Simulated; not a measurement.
# GeI2 (model cell, started as fluorite), mode at q = (0, -0.5, -0.5) of 72.4i cm⁻¹, pattern of space group no. 11: energy from the parent against largest atomic shift, fitted and tested on a withheld row

System: GeI2 (model cell, started as fluorite), mode at q = (0, -0.5, -0.5) of 72.4i cm⁻¹, pattern of space group no. 11, 2 Ge and 4 I in the cell. Cell as run: a = 5.227, b = 5.227, c = 7.392 Å, angles 90.0, 90.0, 90.0°, 6 atoms. From the study “GeI2 (model cell, started as fluorite): a soft mode frozen in”.

Method: DFT PBEsol, scalar-relativistic, plane waves, PAW; PAW set soft_1. Settings shared by all rows: cutoff 420 eV. Each path keeps the symmetry of its pattern, so a lower phase may lie along a pattern not tried. Spin-orbit coupling is left out, which can matter for the heavy elements here. The starting cell was built on a prototype and not taken from a measurement, so the phase need not exist.

Results; the value marked ? is withheld:

```
largest atomic shift (Å)  energy from the parent (meV/atom)
                       0                               0.00
                    0.04                              -0.38
                    0.08                              -1.51
                    0.14                              -4.46
                    0.22                             -10.15
                    0.32                                  ?
                    0.45                             -24.98
                     0.6                             -16.96
```

Q: Choose a law, fit it, and give the withheld energy from the parent (largest atomic shift = 0.32 Å).

**Law.** Measured from the parent, where it is zero, the energy is expanded in even powers of the amplitude, as for a mode whose two signs are alike. In symbols, E = c2 u² + c4 u⁴ + c6 u⁶, with energy from the parent in meV/atom.

**Fit.** Least squares on 6 rows gives c2 = -239.352, c4 = 622.72 and c6 = -246.441.

```
largest atomic shift (Å)  computed      fit  computed − fit
                    0.04     -0.38   -0.381           0.001
                    0.08     -1.51   -1.506          -0.004
                    0.14     -4.46   -4.454          -0.006
                    0.22    -10.15  -10.154           0.004
                    0.45    -24.98  -24.980           0.000
                     0.6    -16.96  -16.960           0.000
```

The quadratic term is negative, so the parent is unstable along this mode; the fit's minimum lies at u = 0.47 Å, 25.1 meV/atom down.

**Prediction.** At largest atomic shift = 0.32 Å the law predicts -18.245 meV/atom. The computed value is -18.22 meV/atom, 0.025 above the prediction (0.1 % of it). The row lies between fitted rows, so this is an interpolation. The miss is 7.4 times the rms residual of the fit, 0.003.

Wall times in the study that this comes from, which may hold more runs than are used here (PBEsol, GeI2, cutoff 420 eV), all on 4 threads of Arm Neoverse V2, shared host:

| run | atoms | k-mesh | q-mesh | runs | wall time |
| --- | --- | --- | --- | --- | --- |
| SCF | 3 | 4×4×4 | – | 1 | 0.68 s |
| cell relaxation | 3 | 8×8×8 | – | 2 | 3 to 4.3 s each |
| DFPT phonons and Raman tensors | 3 | 8×8×8 | – | 1 | 5.2 min |
| cell relaxation | 3 | 12×12×12 | – | 1 | 6.9 s |
| DFPT phonons and Raman tensors | 3 | 12×12×12 | – | 1 | 14 min |
| DFPT phonons | 3 | 12×12×12 | 2×2×2 | 1 | 2.5 min |
| SCF | 6 | 6×6×4 | – | 24 | 5.5 to 13 s each |
| cell relaxation | 6 | 6×6×4 | – | 3 | 34 s to 3.3 min each |
| cell relaxation | 6 | 8×4×4 | – | 1 | 44 s |

[Logs are printed without paths, hosts, clocks, repeated set-up lines and the standing remarks that a program may print on its own settings, such as how far it seeks lower states.]

[Hosts, paths, dates, database ids (printed as entryN), source tags and the programs' standing remarks are cut or masked in the printed files.]
